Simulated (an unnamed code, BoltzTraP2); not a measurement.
# Carriers in YSb (invented, zincblende type), part 3 of 3

Wanted: the gap, valleys, effective masses and constant-relaxation-time transport of YSb (invented, zincblende type).

unnamed code; DFT PBE, scalar-relativistic, plane waves, PAW.

So far, gap on the ground-state mesh (eV): step 2 (a first look on a coarse mesh) 1.60; step 3 (relaxing cell and atoms, k-mesh 6×6×6, smearing width 0.02 eV) 1.46; step 7 (k-mesh 8×8×8, smearing width 0.01 eV, other band count) 1.46. Also hole density-of-states mass at 300 K (m_e): step 8 (Boltzmann transport at constant relaxation time) 8.47.

**9. BoltzTraP2**

BoltzTraP2 reads the same dense bands, as an independent check.

This step: DFT PBE, scalar-relativistic, plane waves, PAW; rigid bands, constant relaxation time (BoltzTraP2 26.3.1).

Started as:

```
> btp2 -vv -n 2 interpolate -m 3 -e -0.1 -E 0.1 boltztrap.boltztrap
> btp2 -vv -n 2 integrate interpolation.bt2 300:801:250
```

Numbers of over 12 decimals in the logs are rounded to 6 here.

Log:

```text
[... loader messages cut ...]
INFO    │ successfully loaded a VASP calculation
INFO    │ Fermi energy: 0.214717
INFO    │ Number of independent second-order linear response tensors: 1
INFO    │ Nvalence (before BANDANA) = 26.0
INFO    │ BANDANA output
INFO    │ 10 0.120887 0.168912 True
INFO    │ 11 0.148773 0.187815 True
INFO    │ 12 0.168912 0.187815 True
INFO    │ 13 0.241616 0.293610 True
INFO    │ 14 0.282031 0.305021 True
INFO    │ 15 0.290847 0.353341 True
INFO    │ Nvalence (after BANDANA chops off low and high lying bands) = 6.0
INFO    │ there are 145 irreducible k points in the input
INFO    │ 435 irreducible k points have been requested
INFO    │ 48 unique rotations
INFO    │ 20880 total k points in the sphere
INFO    │ 556 irreducible k points have been generated
INFO    │ the interpolation took 0.101 s
INFO    │ about to save the results to <dir>
INFO    │ saving the results took 0.0282 s
INFO    │ successfully loaded a BT2 calculation
INFO    │ Fermi energy: 0.214717
INFO    │ sucessfully loaded interpolation.bt2
INFO    │ rebuilding the bands took 0.219 s
INFO    │ computing the DOS took 0.137 s
INFO    │ smoothing the DOS took 0.000529 s
INFO    │ Temperatures: [300. 550. 800.]
INFO    │ Fermi level from DFT: 0.214717
INFO    │ Refined Fermi level: 0.214627
INFO    │ Intrinsic chemical potential for each T: [0.21462739 0.21462739 0.21462739]
INFO    │ Chemical potentials: [0.14440256 0.14487705 0.14535154 0.14582604 0.14630053 0.14677502
INFO    │  ...
INFO    │ computing the FD moments took 0.083 s
INFO    │ trace output file: interpolation.trace
INFO    │ conductivity/seebeck output file: interpolation.condtens
INFO    │ Hall coefficient output file: interpolation.halltens
INFO    │ JSON output file: interpolation.btj
```

Elapsed: 3.4 s, on 2 threads of Arm Neoverse V2, shared host; peak memory 0.4 GiB.

Resolved: 1.6 or more steps of the interpolation mesh to the thermal or Fermi wavevector, and some 400 points in the thermal shell; interpolated between the rows of .condtens and .halltens to the stated doping; x, y and z agree. Transport, by row:

| T (K) | doping (cm^-3, + holes) | mu - E_VBM (eV) | S x (uV/K) | sigma/tau x (1/(Ω m s)) | kappa_e/tau x (W/(m K s)) | R_H xyz, B along z (cm³/C) | resolved by the mesh |
| --- | --- | --- | --- | --- | --- | --- | --- |
| 300 | -1.00e21 | 1.53 | -128.9 | 1.94e19 | 1.11e14 | -0.00418 | yes |
| 300 | -3.00e20 | 1.475 | -223.9 | 5.32e18 | 3.03e13 | -0.015 | yes |
| 300 | -1.00e20 | 1.44 | -315 | 1.72e18 | 9.75e12 | -0.0459 | yes |
| 300 | -3.00e19 | 1.406 | -417.6 | 5.08e17 | 2.88e12 | -0.154 | yes |
| 300 | -1.00e19 | 1.377 | -511.9 | 1.68e17 | 9.55e11 | -0.464 | yes |
| 300 | -1.00e18 | 1.317 | -710.1 | 1.68e16 | 9.49e10 | -4.64 | yes |
| 300 | 1.00e18 | 0.1664 | 761.4 | 9.69e15 | 4.87e10 | 11.7 | yes |
| 300 | 1.00e19 | 0.1068 | 563.2 | 9.68e16 | 4.88e11 | 1.17 | yes |
| 300 | 3.00e19 | 0.0781 | 469 | 2.90e17 | 1.46e12 | 0.392 | yes |
| 300 | 1.00e20 | 0.0461 | 366.8 | 9.57e17 | 4.85e12 | 0.118 | yes |
| 300 | 3.00e20 | 0.0153 | 276.3 | 2.81e18 | 1.43e13 | 0.0397 | yes |
| 300 | 1.00e21 | -0.0236 | 183.7 | 8.77e18 | 4.52e13 | 0.0123 | yes |
| 550 | -1.00e21 | 1.513 | -174.3 | 2.00e19 | 1.79e14 | -0.0039 | yes |
| 550 | -3.00e20 | 1.435 | -277.9 | 5.78e18 | 5.01e13 | -0.0136 | yes |
| 550 | -1.00e20 | 1.378 | -372.4 | 1.90e18 | 1.64e13 | -0.0413 | yes |
| 550 | -3.00e19 | 1.319 | -476.1 | 5.67e17 | 4.87e12 | -0.138 | yes |
| 550 | -1.00e19 | 1.266 | -570.8 | 1.89e17 | 1.62e12 | -0.416 | yes |
| 550 | -1.00e18 | 1.157 | -769.1 | 1.88e16 | 1.61e11 | -4.16 | yes |
| 550 | 1.00e18 | 0.3545 | 836.4 | 7.64e15 | 5.73e10 | 13.7 | yes |
| 550 | 1.00e19 | 0.2453 | 638.1 | 7.63e16 | 5.78e11 | 1.37 | yes |
| 550 | 3.00e19 | 0.1931 | 543.6 | 2.29e17 | 1.74e12 | 0.457 | yes |
| 550 | 1.00e20 | 0.1354 | 440.2 | 7.60e17 | 5.78e12 | 0.137 | yes |
| 550 | 3.00e20 | 0.0818 | 346.5 | 2.26e18 | 1.73e13 | 0.0461 | yes |
| 550 | 1.00e21 | 0.0192 | 245.7 | 7.27e18 | 5.67e13 | 0.0141 | yes |
| 800 | -1.00e21 | 1.488 | -200.8 | 2.01e19 | 2.38e14 | -0.00366 | yes |
| 800 | -3.00e20 | 1.385 | -305.8 | 5.94e18 | 6.76e13 | -0.0126 | yes |
| 800 | -1.00e20 | 1.304 | -400.8 | 1.97e18 | 2.22e13 | -0.0383 | yes |
| 800 | -3.00e19 | 1.219 | -504.7 | 5.89e17 | 6.62e12 | -0.128 | yes |
| 800 | -1.00e19 | 1.143 | -599.4 | 1.96e17 | 2.20e12 | -0.385 | yes |
| 800 | -1.00e18 | 0.9842 | -796.2 | 1.97e16 | 2.67e11 | -3.83 | yes |
| 800 | 1.00e18 | 0.5558 | 862.3 | 6.62e15 | 2.15e11 | 15.2 | yes |
| 800 | 1.00e19 | 0.3971 | 676.9 | 6.57e16 | 7.01e11 | 1.54 | yes |
| 800 | 3.00e19 | 0.3212 | 582.4 | 1.97e17 | 2.07e12 | 0.515 | yes |
| 800 | 1.00e20 | 0.2377 | 478.7 | 6.55e17 | 6.90e12 | 0.155 | yes |
| 800 | 3.00e20 | 0.1606 | 384.5 | 1.95e18 | 2.07e13 | 0.0518 | yes |
| 800 | 1.00e21 | 0.0726 | 282 | 6.37e18 | 6.90e13 | 0.0158 | yes |

Where its mesh resolves the carriers it lies within 2 µV/K of the own sums, in the mean over directions.

**10. Summary of results**

```json
{"gap": "1.464 eV, direct", "valence-band maximum": "X", "conduction-band minimum": "X", "electron masses (mₑ)": "2.18, 3.65, 3.65", "electron valleys": "3", "hole valleys": "3", "hole masses along [100], from the top branch down (mₑ)": "1.62, 1.62", "hole masses along [111], from the top branch down (mₑ)": "2.83, 0.545", "Seebeck coefficient at 300 K, n-type 1e19 cm⁻³ (x, y, z)": "-513, -513, -513 µV/K", "Seebeck coefficient at 300 K, p-type 1e19 cm⁻³ (x, y, z)": "565, 565, 565 µV/K"}
```

In words: YSb (invented, zincblende type) has a direct gap of 1.46 eV at this level, from X to X, with conductivity masses of 3.0 mₑ (from the curvature) for electrons and 2.9 mₑ (thermal average) for holes. The thermal electron mass at 300 K is 1.7 mₑ, far from the curvature value, so the band is not a simple parabola over kT or further valleys take part. The conduction valley is anisotropic: its heaviest mass is 1.7 times its lightest. The valence top is 2-fold degenerate, so holes have several branches whose masses depend on direction. At 1e20 cm⁻³ and 300 K the power factor over τ is larger for electrons, by a factor of 1.3; equal relaxation times are assumed, which favours heavy bands. At low doping and high temperature, carriers excited across this gap cut the Seebeck coefficient and raise the Lorenz number. BoltzTraP2 and the finer own interpolation differ by 1 µV/K in the median over 12 shared points, 2 at most. Between 1e17 and 1e18 cm⁻³ the Seebeck coefficient of holes falls by 198 µV/K, the (k/e) ln 10 = 198 µV/K a decade of a non-degenerate gas. Semilocal functionals usually give gaps that are too small, and light masses that are too light along with them. Spin–orbit coupling is left out, which can shift and split bands of the heavier elements. The structure was built on a prototype and is not known to exist; its stability against other structures was not tested.

[Launcher and loader lines and one remark on files are left out of these logs.]

[Logs are printed without paths, hosts, clocks, repeated set-up lines and the standing remarks that a program may print on its own settings, such as how far it seeks lower states.]

[Hosts, paths, dates, database ids (printed as entryN), source tags and the programs' standing remarks are cut or masked in the printed files.]
